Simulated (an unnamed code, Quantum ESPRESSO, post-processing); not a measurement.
Computed results, one entry a study.

```
! title: 1 layers of Pd in Na(100), on the host's sites: ballistic transmission
! method: plane-wave DFT, PBE, GBRV ultrasoft pseudopotentials (and 3 further levels or steps)
! program: Quantum ESPRESSO 7.5, the unnamed code and post-processing
! settings of one run: cutoff 40 Ry, smearing, Marzari-Vanderbilt smearing, smearing width 0.01 Ry, SCF threshold 1.00e-7 Ry, gbrv-pbe-1.5 potentials, 6×6×1 k-mesh, mpi ranks 4, pools 2, omp threads 1, 1 layers
! notes: The mean rests on 15 distinct points, the heaviest weighing 0.12, and the mesh was not tested, so even the second digit is unsure. The geometry is as built, not relaxed, and the leads are short.
! conductance from T at the Fermi level, a cell (G₀ = 2e²/h): 0.871 G₀
! conductance per area: 382 S/μm²
! lead channels per spin: 1.08
! the same conductance by the unnamed code: 0.874 G₀
CELL_PARAMETERS angstrom
4.20000 0.00000 0.00000
0.00000 4.20000 0.00000
0.00000 0.00000 36.56682
ATOMIC_POSITIONS crystal
Na 0.00000 0.00000 0.00000
Na 0.50000 0.50000 0.05743
Na 0.00000 0.00000 0.11486
Na 0.50000 0.50000 0.17229
Na 0.00000 0.00000 0.22972
Na 0.50000 0.50000 0.28715
Na 0.00000 0.00000 0.34457
Na 0.50000 0.50000 0.40200
Pd 0.00000 0.00000 0.44257
Na 0.50000 0.50000 0.48314
Na 0.00000 0.00000 0.54057
Na 0.50000 0.50000 0.59800
Na 0.00000 0.00000 0.65543
Na 0.50000 0.50000 0.71285
Na 0.00000 0.00000 0.77028
Na 0.50000 0.50000 0.82771
Na 0.00000 0.00000 0.88514
Na 0.50000 0.50000 0.94257
```

Measured cost of this study's runs, whether or not they are used above (PBE, Na17Pd, 18 atoms), on shared hosts:

| program | run | k-mesh | cutoff | hardware | wall time |
| --- | --- | --- | --- | --- | --- |
| unnamed code | SCF and transmission | 6×6×1 | 420 eV | 4 threads of Arm Neoverse V2 | 41 s |

Each time is that of one step. Some steps read the files of earlier runs, which need not all be listed here.

[Logs are printed without paths, hosts, clocks, repeated set-up lines and the standing remarks that a program may print on its own settings, such as how far it seeks lower states.]

[Hosts, paths, dates, database ids (printed as entryN), source tags and the programs' standing remarks are cut or masked in the printed files.]

[Maps of the electrostatic potential energy from the unnamed code leave out the sawtooth potential of an applied field or a dipole correction, so their vacuum need not be flat; planar profiles and work functions include it.]
